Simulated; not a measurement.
```xyz
17
Lattice="13.140 0.000 0.000 0.000 15.766 0.000 0.000 0.000 4.246" Properties=species:S:1:pos:R:3 subject="The perfect W wire along [110], 17 atoms a period" method="DFT PBE, plane waves, PAW; relaxation of a wire's period; PAW set soft_1 (and 1 further level or step)" program="unnamed code" settings_of_one_run="cutoff 420 eV, 1×1×18 k-mesh, Fermi-Dirac occupations, smearing width 0.05 eV, PAW set soft 1" cost="2 runs, 10 min in all on 4 threads of Arm Neoverse V1, shared host (the runs of this entry)" notes="Values taken over the cell’s volume include its vacuum. Spin-orbit coupling is left out. Spin-orbit coupling is left out, which matters for the bands of heavy atoms." cell_length_pbe="4.246 Å" ballistic_conductance_by_band_crossings_a_lower_bound_pbe="8 G₀"
W     2.930    7.883    0.000
W     4.778    9.928    0.000
W     6.570    7.883    0.000
W     6.570   11.764    0.000
W     8.362    9.928    0.000
W    10.210    7.883    0.000
W     3.127    6.298    2.123
W     3.127    9.468    2.123
W     5.027    7.883    2.123
W     6.570    5.493    2.123
W     6.570   10.273    2.123
W     8.113    7.883    2.123
W    10.013    6.298    2.123
W    10.013    9.468    2.123
W     4.778    5.838    0.000
W     6.570    4.002    0.000
W     8.362    5.838    0.000
```

[Logs are printed without paths, hosts, clocks, repeated set-up lines and the standing remarks that a program may print on its own settings, such as how far it seeks lower states.]

[Hosts, paths, dates, database ids (printed as entryN), source tags and the programs' standing remarks are cut or masked in the printed files.]
